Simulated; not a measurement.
# Calculated records

```json
{"subject": "A hypothetical structure for CdCu2Si2", "lattice_ang": [[-1.9351, 1.9351, 5.0883], [1.9351, -1.9351, 5.0883], [1.9351, 1.9351, -5.0883]], "atoms": [["Cd", 1.0, 1.0, 0.0], ["Cu", 0.25, 0.75, 0.5], ["Cu", 0.75, 0.25, 0.5], ["Si", 0.6139, 0.6139, 1.0], ["Si", 0.3861, 0.3861, 1.0]], "method": "DFT, PBEsol, plane-wave PAW, files of the set soft_1, scalar-relativistic, ferromagnetic start, cell and ions relaxed at zero pressure; PAW set soft_1", "program": "unnamed code", "settings": "cutoff 420 eV, 10×10×10 k-mesh, Fermi-Dirac occupations, smearing width 0.05 eV, collinear spin, PAW set soft 1, starting moments 0 0.6 0.6 0 0 μB", "cost": "1 run, 94 s in all on 4 threads of Arm Neoverse V1, shared host (the runs of this entry)", "notes": "The program’s warnings: seeded moment not kept.", "results": {"space_group_relaxed": "I4/mmm", "conventional_cell": "a = 3.870, b = 3.870, c = 10.177 Å; α = 90.0°, β = 90.0°, γ = 90.0°", "volume_per_atom": "15.24 Å³ (guess 12.81)", "total_moment": "0.00 μB in the cell of 5 atoms"}}
```

[Logs are printed without paths, hosts, clocks, repeated set-up lines and the standing remarks that a program may print on its own settings, such as how far it seeks lower states.]

[Hosts, paths, dates, database ids (printed as entryN), source tags and the programs' standing remarks are cut or masked in the printed files.]
